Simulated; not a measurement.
# Converging the field response of a KF (001) film, part 2 of 3

Aim: a convergence study of the equivalent conductor thickness of a KF (001) film, with the cost of each setting.

Plane-wave DFT, PBE, built-in PAW (the session's first sound run).

So far, equivalent conductor thickness p/(ε₀AE) (Å): step 2 (single point, setting first choice) 6.84; step 5 (run, box 28.7 Å) 6.84; step 6 (run, box 28.7 Å (run 2)) 7.56; step 7 (run, box 28.7 Å (run 3)) 6.86; step 8 (run, box 28.7 Å (run 4)) 6.84.

## (9) Single point, box 28.7 Å (run 3)

The input, input.yaml:

```yaml
crystal:
  lattice:
    - [3.78302128, 0.0, 0.0]
    - [0.0, 3.78302128, 0.0]
    - [0.0, 0.0, 28.7]
  atoms:
    - { symbol: K, position: [0.5, 0.5, 0.3135888502] }
    - { symbol: F, position: [0.0, 0.0, 0.3135888502] }
    - { symbol: K, position: [0.0, 0.0, 0.4067944251] }
    - { symbol: F, position: [0.5, 0.5, 0.4067944251] }
    - { symbol: K, position: [0.5, 0.5, 0.5] }
    - { symbol: F, position: [0.0, 0.0, 0.5] }
    - { symbol: K, position: [0.0, 0.0, 0.5932055749] }
    - { symbol: F, position: [0.5, 0.5, 0.5932055749] }
    - { symbol: K, position: [0.5, 0.5, 0.6864111498] }
    - { symbol: F, position: [0.0, 0.0, 0.6864111498] }
kpoints:
  mp_grid: { grid: [16, 16, 1] }
hamiltonian:
  xc: pbe
scf:
  occupations: { method: fixed }
  convergence: { dr2_threshold: 1.0e-10 }
efield:
  axis: 3
  dipole_correction: true
  ramp_position: 0.97
  ramp_width: 0.06
  amplitude: 0.1
output:
  write_potential: true
  write_density: true
  volumetric_format: npy
```

The run is started by

```console
dft run input.yaml --threads 4 --pin off --max-ram 6144MiB --backend cpu --events-out ev --progress --plain --runs-dir out
```

Numbers of over 12 decimals in the logs are rounded to 6 here.

The program printed:

```text
[...]
Crystal: 10 atoms, lattice volume = 410.733 Å³
Basis set: ecut = 420 eV, 7983 PW (Γ)
Bands: 50, of which v1, the nominal top of the filled ones, is band 40 counted from 1 (39 counted from 0)
Symmetry: 8 space group operations
k-points: 45 of 256
[...]
k-point 0: bands = [... 36 lower, -2.6098, -2.4100, -2.2218, -2.2218, 2.3869, 3.2483, 3.3311, 3.9265, ... 6 higher]
  k-point 1: bands = [... 36 lower, -2.6214, -2.4090, -2.2466, -2.2334, 2.4318, 3.2989, 3.3775, 3.9873, ... 6 higher]
  k-point 2: bands = [... 36 lower, -2.6542, -2.4081, -2.3149, -2.2662, 2.5642, 3.4449, 3.5149, 4.1663, ... 6 higher]
  k-point 44: bands = [... 36 lower, -2.7135, -2.3411, -2.3411, -2.3298, 5.6051, 5.6051, 6.1021, 6.1021, ... 6 higher]
[key lines of the parts left out:]
SCF converged after 12 iterations
Free energy (F): -11743.690177 eV
Fermi energy:    -2.221846 eV
Dipole field:    D = 0.023836 V/Å  (p = 0.054105 e·Å, saw-weighted, corrected)
```

It took 10 s on 4 threads of AMD EPYC 9R45, shared host; peak memory 1.3 GiB.

The dipole corresponds to a conductor 6.841 Å thick, -0.00 % from the first choice, at 3.0 times its CPU time.

## (10) Single point, box 20.7 Å

The cell differs from the one that the last finished run ended in (c 28.700 → 20.700 Å).

input.yaml, the sections that differ from step 9:

```yaml
crystal:
  lattice:
    - [3.78302128, 0.0, 0.0]
    - [0.0, 3.78302128, 0.0]
    - [0.0, 0.0, 20.7]
  atoms:
    - { symbol: K, position: [0.5, 0.5, 0.2415458937] }
    - { symbol: F, position: [0.0, 0.0, 0.2415458937] }
    - { symbol: K, position: [0.0, 0.0, 0.3707729469] }
    - { symbol: F, position: [0.5, 0.5, 0.3707729469] }
    - { symbol: K, position: [0.5, 0.5, 0.5] }
    - { symbol: F, position: [0.0, 0.0, 0.5] }
    - { symbol: K, position: [0.0, 0.0, 0.6292270531] }
    - { symbol: F, position: [0.5, 0.5, 0.6292270531] }
    - { symbol: K, position: [0.5, 0.5, 0.7584541063] }
    - { symbol: F, position: [0.0, 0.0, 0.7584541063] }
kpoints:
  mp_grid: { grid: [8, 8, 1] }
# hamiltonian, scf, efield, output: as in step 9
```

The program printed:

```text
[...]
Crystal: 10 atoms, lattice volume = 296.243 Å³
Basis set: ecut = 420 eV, 5757 PW (Γ)
Bands: 50, of which v1, the nominal top of the filled ones, is band 40 counted from 1 (39 counted from 0)
Symmetry: 8 space group operations
k-points: 15 of 64
[...]
k-point 0: bands = [... 36 lower, -1.2246, -1.0253, -0.8372, -0.8372, 3.8337, 4.6649, 5.1631, 6.1858, ... 6 higher]
  k-point 1: bands = [... 36 lower, -1.2690, -1.0235, -0.9303, -0.8815, 4.0147, 4.8591, 5.4242, 6.4002, ... 6 higher]
  k-point 2: bands = [... 36 lower, -1.3747, -1.1376, -1.0227, -0.9871, 4.5253, 5.3919, 6.1225, 6.9474, ... 6 higher]
  k-point 14: bands = [... 36 lower, -1.3283, -0.9564, -0.9564, -0.9452, 6.9910, 6.9910, 7.4835, 7.4835, ... 6 higher]
[key lines of the parts left out:]
SCF converged after 12 iterations
Free energy (F): -11743.690514 eV
Fermi energy:    -0.837150 eV
Dipole field:    D = 0.033039 V/Å  (p = 0.054089 e·Å, saw-weighted, corrected)
```

Elapsed: 2.4 s, on 4 threads; peak memory 0.75 GiB; 9.2 s of CPU time.

The dipole corresponds to a conductor 6.839 Å thick, -0.03 % from the first choice, at 0.69 times its CPU time.

## (11) Single point, box 24.7 Å

The cell differs from the one that the last finished run ended in (c 20.700 → 24.700 Å).

input.yaml, the sections that differ from step 10:

```yaml
crystal:
  lattice:
    - [3.78302128, 0.0, 0.0]
    - [0.0, 3.78302128, 0.0]
    - [0.0, 0.0, 24.7]
  atoms:
    - { symbol: K, position: [0.5, 0.5, 0.2834008097] }
    - { symbol: F, position: [0.0, 0.0, 0.2834008097] }
    - { symbol: K, position: [0.0, 0.0, 0.3917004049] }
    - { symbol: F, position: [0.5, 0.5, 0.3917004049] }
    - { symbol: K, position: [0.5, 0.5, 0.5] }
    - { symbol: F, position: [0.0, 0.0, 0.5] }
    - { symbol: K, position: [0.0, 0.0, 0.6082995951] }
    - { symbol: F, position: [0.5, 0.5, 0.6082995951] }
    - { symbol: K, position: [0.5, 0.5, 0.7165991903] }
    - { symbol: F, position: [0.0, 0.0, 0.7165991903] }
# kpoints, hamiltonian, scf, efield, output: as in step 10
```

The program printed:

```text
[...]
Crystal: 10 atoms, lattice volume = 353.488 Å³
Basis set: ecut = 420 eV, 6851 PW (Γ)
Bands: 50, of which v1, the nominal top of the filled ones, is band 40 counted from 1 (39 counted from 0)
Symmetry: 8 space group operations
k-points: 15 of 64
[...]
k-point 0: bands = [... 36 lower, -2.0286, -1.8298, -1.6418, -1.6418, 2.9872, 3.8253, 4.2198, 4.7531, ... 6 higher]
  k-point 1: bands = [... 36 lower, -2.0730, -1.8280, -1.7349, -1.6862, 3.1658, 4.0195, 4.4476, 4.9591, ... 6 higher]
  k-point 2: bands = [... 36 lower, -2.1786, -1.9422, -1.8272, -1.7918, 3.6730, 4.5504, 5.0560, 5.5425, ... 6 higher]
  k-point 14: bands = [... 36 lower, -2.1323, -1.7611, -1.7611, -1.7497, 6.1857, 6.1857, 6.6823, 6.6823, ... 6 higher]
[key lines of the parts left out:]
SCF converged after 12 iterations
Free energy (F): -11743.690176 eV
Fermi energy:    -1.641800 eV
Dipole field:    D = 0.027702 V/Å  (p = 0.054116 e·Å, saw-weighted, corrected)
```

Elapsed: 3 s, on 4 threads; peak memory 0.82 GiB; 11 s of CPU time.

The dipole corresponds to a conductor 6.842 Å thick, +0.02 % from the first choice, at 0.86 times its CPU time.

## (12) Single point, box 36.7 Å

The cell differs from the one that the last finished run ended in (c 24.700 → 36.700 Å).

input.yaml, the sections that differ from step 11:

```yaml
crystal:
  lattice:
    - [3.78302128, 0.0, 0.0]
    - [0.0, 3.78302128, 0.0]
    - [0.0, 0.0, 36.7]
  atoms:
    - { symbol: K, position: [0.5, 0.5, 0.3542234332] }
    - { symbol: F, position: [0.0, 0.0, 0.3542234332] }
    - { symbol: K, position: [0.0, 0.0, 0.4271117166] }
    - { symbol: F, position: [0.5, 0.5, 0.4271117166] }
    - { symbol: K, position: [0.5, 0.5, 0.5] }
    - { symbol: F, position: [0.0, 0.0, 0.5] }
    - { symbol: K, position: [0.0, 0.0, 0.5728882834] }
    - { symbol: F, position: [0.5, 0.5, 0.5728882834] }
    - { symbol: K, position: [0.5, 0.5, 0.6457765668] }
    - { symbol: F, position: [0.0, 0.0, 0.6457765668] }
# kpoints, hamiltonian, scf, efield, output: as in step 11
```

The program printed:

```text
[...]
Crystal: 10 atoms, lattice volume = 525.223 Å³
Basis set: ecut = 420 eV, 10203 PW (Γ)
Bands: 50, of which v1, the nominal top of the filled ones, is band 40 counted from 1 (39 counted from 0)
Symmetry: 8 space group operations
k-points: 15 of 64
[...]
k-point 0: bands = [... 36 lower, -3.3900, -3.1912, -3.0032, -3.0032, 1.5905, 2.1597, 2.4659, 2.9481, ... 6 higher]
  k-point 1: bands = [... 36 lower, -3.4344, -3.1893, -3.0963, -3.0476, 1.7667, 2.3303, 2.6632, 3.1602, ... 6 higher]
  k-point 2: bands = [... 36 lower, -3.5400, -3.3036, -3.1885, -3.1532, 2.2709, 2.8314, 3.1998, 3.7231, ... 6 higher]
  k-point 14: bands = [... 36 lower, -3.4937, -3.1225, -3.1225, -3.1110, 4.8244, 4.8244, 5.3210, 5.3210, ... 6 higher]
[key lines of the parts left out:]
SCF converged after 12 iterations
Free energy (F): -11743.690440 eV
Fermi energy:    -3.003217 eV
Dipole field:    D = 0.018644 V/Å  (p = 0.054115 e·Å, saw-weighted, corrected)
```

Run time: 4.6 s. Hardware: 4 threads; peak memory 1.1 GiB.

The dipole corresponds to a conductor 6.842 Å thick, +0.02 % from the first choice, at 1.3 times its CPU time.

## (13) Single point, box 28.7 Å (run 4)

input.yaml, the sections that differ from step 12:

```yaml
crystal:
  lattice:
    - [3.78302128, 0.0, 0.0]
    - [0.0, 3.78302128, 0.0]
    - [0.0, 0.0, 28.7]
  atoms:
    - { symbol: K, position: [0.5, 0.5, 0.3135888502] }
    - { symbol: F, position: [0.0, 0.0, 0.3135888502] }
    - { symbol: K, position: [0.0, 0.0, 0.4067944251] }
    - { symbol: F, position: [0.5, 0.5, 0.4067944251] }
    - { symbol: K, position: [0.5, 0.5, 0.5] }
    - { symbol: F, position: [0.0, 0.0, 0.5] }
    - { symbol: K, position: [0.0, 0.0, 0.5932055749] }
    - { symbol: F, position: [0.5, 0.5, 0.5932055749] }
    - { symbol: K, position: [0.5, 0.5, 0.6864111498] }
    - { symbol: F, position: [0.0, 0.0, 0.6864111498] }
efield:
  axis: 3
  dipole_correction: true
  ramp_position: 0.97
  ramp_width: 0.06
  amplitude: 0.005
# kpoints, hamiltonian, scf, output: as in step 12
```

The program printed:

```text
[...]
Crystal: 10 atoms, lattice volume = 410.733 Å³
Basis set: ecut = 420 eV, 7983 PW (Γ)
Bands: 50, of which v1, the nominal top of the filled ones, is band 40 counted from 1 (39 counted from 0)
Symmetry: 8 space group operations
k-points: 15 of 64
[...]
k-point 0: bands = [... 36 lower, -2.5025, -2.5025, -2.4757, -2.4757, 2.8086, 2.8709, 3.6719, 4.0002, ... 6 higher]
  k-point 1: bands = [... 36 lower, -2.5928, -2.5663, -2.5469, -2.5202, 2.9957, 3.0536, 3.8726, 4.2242, ... 6 higher]
  k-point 2: bands = [... 36 lower, -2.6866, -2.6526, -2.6349, -2.6258, 3.5155, 3.5682, 4.4140, 4.8669, ... 6 higher]
  k-point 14: bands = [... 36 lower, -2.6144, -2.5925, -2.5925, -2.5639, 5.6667, 5.6667, 6.0934, 6.0934, ... 6 higher]
[key lines of the parts left out:]
SCF converged after 12 iterations
Free energy (F): -11743.687548 eV
Fermi energy:    -2.475722 eV
Dipole field:    D = 0.001192 V/Å  (p = 0.002705 e·Å, saw-weighted, corrected)
```

Elapsed: 3.5 s, on 4 threads; peak memory 0.91 GiB; 13 s of CPU time.

The dipole corresponds to a conductor 6.841 Å thick, -0.01 % from the first choice, at 1.0 times its CPU time.

## (14) Run, box 28.7 Å (run 5)

input.yaml: that of step 13 with these lines changed.

```diff
@@ -28,3 +28,3 @@
   ramp_width: 0.06
-  amplitude: 0.005
+  amplitude: 0.03
 output:
```

The program printed:

```text
[...]
Crystal: 10 atoms, lattice volume = 410.733 Å³
Basis set: ecut = 420 eV, 7983 PW (Γ)
Bands: 50, of which v1, the nominal top of the filled ones, is band 40 counted from 1 (39 counted from 0)
Symmetry: 8 space group operations
k-points: 15 of 64
[...]
k-point 0: bands = [... 36 lower, -2.5693, -2.5693, -2.4089, -2.4089, 2.7067, 2.9691, 3.6341, 3.9850, ... 6 higher]
  k-point 1: bands = [... 36 lower, -2.6138, -2.5825, -2.5007, -2.4533, 2.8896, 3.1564, 3.8307, 4.2139, ... 6 higher]
  k-point 2: bands = [... 36 lower, -2.7195, -2.7023, -2.5833, -2.5589, 3.4034, 3.6775, 4.3677, 4.8620, ... 6 higher]
  k-point 14: bands = [... 36 lower, -2.6669, -2.5266, -2.5266, -2.5096, 5.6609, 5.6609, 6.0945, 6.0945, ... 6 higher]
[key lines of the parts left out:]
SCF converged after 12 iterations
Free energy (F): -11743.687784 eV
Fermi energy:    -2.408872 eV
Dipole field:    D = 0.007150 V/Å  (p = 0.016230 e·Å, saw-weighted, corrected)
```

Run time: 3.3 s. Hardware: 4 threads; peak memory 0.9 GiB; 13 s of CPU time.

The dipole corresponds to a conductor 6.841 Å thick, -0.01 % from the first choice, at 0.96 times its CPU time.

## (15) Run, box 28.7 Å (run 6)

input.yaml: that of step 14 with these lines changed.

```diff
@@ -28,3 +28,3 @@
   ramp_width: 0.06
-  amplitude: 0.03
+  amplitude: 0.3
 output:
```

The program printed:

```text
[...]
Crystal: 10 atoms, lattice volume = 410.733 Å³
Basis set: ecut = 420 eV, 7983 PW (Γ)
Bands: 50, of which v1, the nominal top of the filled ones, is band 40 counted from 1 (39 counted from 0)
Symmetry: 8 space group operations
k-points: 15 of 64
[...]
k-point 0: bands = [... 36 lower, -2.3449, -1.8882, -1.6897, -1.6897, 1.3203, 2.1191, 3.5125, 3.9644, ... 6 higher]
  k-point 1: bands = [... 36 lower, -2.3891, -1.8869, -1.7843, -1.7340, 1.4876, 2.2940, 3.7576, 4.1824, ... 6 higher]
  k-point 2: bands = [... 36 lower, -2.4943, -1.9968, -1.8865, -1.8394, 1.9806, 2.7985, 4.4035, 4.7685, ... 6 higher]
  k-point 14: bands = [... 36 lower, -2.4540, -1.8108, -1.8108, -1.8041, 5.2391, 5.2391, 6.0326, 6.0326, ... 6 higher]
[key lines of the parts left out:]
SCF converged after 12 iterations
Free energy (F): -11743.711895 eV
Fermi energy:    -1.689694 eV
Dipole field:    D = 0.071558 V/Å  (p = 0.162427 e·Å, saw-weighted, corrected)
```

It took 3.6 s on 4 threads; peak memory 0.9 GiB; 14 s of CPU time.

The dipole corresponds to a conductor 6.846 Å thick, +0.07 % from the first choice, at 1.1 times its CPU time.

## (16) Single point, box 28.7 Å (run 5)

input.yaml: that of step 15 with these lines changed.

```diff
@@ -22,3 +22,3 @@
   occupations: { method: fixed }
-  convergence: { dr2_threshold: 1.0e-10 }
+  convergence: { dr2_threshold: 0.0001 }
 efield:
@@ -28,3 +28,3 @@
   ramp_width: 0.06
-  amplitude: 0.3
+  amplitude: 0.1
 output:
```

The program printed:

```text
[...]
Crystal: 10 atoms, lattice volume = 410.733 Å³
Basis set: ecut = 420 eV, 7983 PW (Γ)
Bands: 50, of which v1, the nominal top of the filled ones, is band 40 counted from 1 (39 counted from 0)
Symmetry: 8 space group operations
k-points: 15 of 64
[...]
k-point 0: bands = [... 36 lower, -2.6132, -2.4134, -2.2254, -2.2254, 2.3858, 3.2465, 3.3321, 3.9248, ... 6 higher]
  k-point 1: bands = [... 36 lower, -2.6576, -2.4116, -2.3184, -2.2697, 2.5631, 3.4431, 3.5159, 4.1645, ... 6 higher]
  k-point 2: bands = [... 36 lower, -2.7631, -2.5256, -2.4108, -2.3752, 3.0686, 3.9736, 4.0432, 4.8220, ... 6 higher]
  k-point 14: bands = [... 36 lower, -2.7168, -2.3445, -2.3445, -2.3333, 5.6036, 5.6036, 6.1007, 6.1007, ... 6 higher]
[key lines of the parts left out:]
SCF converged after 8 iterations
Free energy (F): -11743.690240 eV
Fermi energy:    -2.225352 eV
Dipole field:    D = 0.023806 V/Å  (p = 0.054035 e·Å, saw-weighted, corrected)
```

It took 3.3 s on 4 threads; peak memory 0.9 GiB; 13 s of CPU time.

The dipole corresponds to a conductor 6.832 Å thick, -0.13 % from the first choice, at 0.97 times its CPU time.

## (17) Run, box 28.7 Å (run 7)

input.yaml: that of step 16 with these lines changed.

```diff
@@ -22,3 +22,3 @@
   occupations: { method: fixed }
-  convergence: { dr2_threshold: 0.0001 }
+  convergence: { dr2_threshold: 1.0e-06 }
 efield:
```

The program printed:

```text
[...]
Crystal: 10 atoms, lattice volume = 410.733 Å³
Basis set: ecut = 420 eV, 7983 PW (Γ)
Bands: 50, of which v1, the nominal top of the filled ones, is band 40 counted from 1 (39 counted from 0)
Symmetry: 8 space group operations
k-points: 15 of 64
[...]
k-point 0: bands = [... 36 lower, -2.6093, -2.4093, -2.2212, -2.2212, 2.3876, 3.2488, 3.3313, 3.9269, ... 6 higher]
  k-point 1: bands = [... 36 lower, -2.6536, -2.4075, -2.3143, -2.2655, 2.5648, 3.4455, 3.5151, 4.1666, ... 6 higher]
  k-point 2: bands = [... 36 lower, -2.7592, -2.5216, -2.4067, -2.3711, 3.0704, 3.9756, 4.0425, 4.8243, ... 6 higher]
  k-point 14: bands = [... 36 lower, -2.7130, -2.3404, -2.3404, -2.3292, 5.6053, 5.6053, 6.1023, 6.1023, ... 6 higher]
[key lines of the parts left out:]
SCF converged after 9 iterations
Free energy (F): -11743.690246 eV
Fermi energy:    -2.221162 eV
Dipole field:    D = 0.023840 V/Å  (p = 0.054113 e·Å, saw-weighted, corrected)
```

Wall time 3.7 s (4 threads); peak memory 0.89 GiB; 14 s of CPU time.

The dipole corresponds to a conductor 6.842 Å thick, +0.01 % from the first choice, at 1.1 times its CPU time.

## (18) Single point, box 28.7 Å (run 6)

input.yaml: that of step 17 with these lines changed.

```diff
@@ -22,3 +22,3 @@
   occupations: { method: fixed }
-  convergence: { dr2_threshold: 1.0e-06 }
+  convergence: { dr2_threshold: 1.0e-08 }
 efield:
```

The program printed:

```text
[...]
Crystal: 10 atoms, lattice volume = 410.733 Å³
Basis set: ecut = 420 eV, 7983 PW (Γ)
Bands: 50, of which v1, the nominal top of the filled ones, is band 40 counted from 1 (39 counted from 0)
Symmetry: 8 space group operations
k-points: 15 of 64
[...]
k-point 0: bands = [... 36 lower, -2.6098, -2.4100, -2.2218, -2.2218, 2.3869, 3.2483, 3.3312, 3.9266, ... 6 higher]
  k-point 1: bands = [... 36 lower, -2.6542, -2.4081, -2.3149, -2.2662, 2.5641, 3.4449, 3.5149, 4.1663, ... 6 higher]
  k-point 2: bands = [... 36 lower, -2.7598, -2.5222, -2.4074, -2.3717, 3.0697, 3.9750, 4.0424, 4.8240, ... 6 higher]
  k-point 14: bands = [... 36 lower, -2.7135, -2.3411, -2.3411, -2.3298, 5.6051, 5.6051, 6.1021, 6.1021, ... 6 higher]
[key lines of the parts left out:]
SCF converged after 11 iterations
Free energy (F): -11743.690246 eV
Fermi energy:    -2.221832 eV
Dipole field:    D = 0.023837 V/Å  (p = 0.054106 e·Å, saw-weighted, corrected)
```

Elapsed: 3.5 s, on 4 threads; peak memory 0.9 GiB.

The dipole corresponds to a conductor 6.841 Å thick, +0.00 % from the first choice, at 1.0 times its CPU time.

## (19) Single point, box 28.7 Å (run 7)

This step: plane-wave DFT, LDA, built-in PAW.

input.yaml: that of step 18 with these lines changed.

```diff
@@ -19,6 +19,6 @@
 hamiltonian:
-  xc: pbe
+  xc: lda
 scf:
   occupations: { method: fixed }
-  convergence: { dr2_threshold: 1.0e-08 }
+  convergence: { dr2_threshold: 1.0e-10 }
 efield:
```

The program printed:

```text
[...]
Crystal: 10 atoms, lattice volume = 410.733 Å³
Basis set: ecut = 420 eV, 7983 PW (Γ)
Bands: 50, of which v1, the nominal top of the filled ones, is band 40 counted from 1 (39 counted from 0)
Symmetry: 8 space group operations
k-points: 15 of 64
[...]
k-point 0: bands = [... 36 lower, -3.0239, -2.8261, -2.6423, -2.6423, 2.2224, 2.8631, 3.1459, 3.4937, ... 6 higher]
  k-point 1: bands = [... 36 lower, -3.0707, -2.8240, -2.7418, -2.6892, 2.4239, 3.1084, 3.3440, 3.6891, ... 6 higher]
  k-point 2: bands = [... 36 lower, -3.1821, -2.9601, -2.8244, -2.8005, 2.9681, 3.7471, 3.8989, 4.2471, ... 6 higher]
  k-point 14: bands = [... 36 lower, -3.1289, -2.7639, -2.7639, -2.7449, 4.9470, 4.9470, 5.4900, 5.4900, ... 6 higher]
[key lines of the parts left out:]
SCF converged after 12 iterations
Free energy (F): -11463.125131 eV
Fermi energy:    -2.642341 eV
Dipole field:    D = 0.024160 V/Å  (p = 0.054840 e·Å, saw-weighted, corrected)
```

It took 3.6 s on 4 threads; peak memory 0.89 GiB; 14 s of CPU time.

The dipole corresponds to a conductor 6.934 Å thick, +1.36 % from the first choice, at 1.0 times its CPU time.

(Continued in part 3 of 3.)

[Logs are printed without paths, hosts, clocks, repeated set-up lines and the standing remarks that a program may print on its own settings, such as how far it seeks lower states.]

[Hosts, paths, dates, database ids (printed as entryN), source tags and the programs' standing remarks are cut or masked in the printed files.]

[Maps of the electrostatic potential energy from the program leave out the sawtooth potential of an applied field or a dipole correction, so their vacuum need not be flat; planar profiles and work functions include it.]
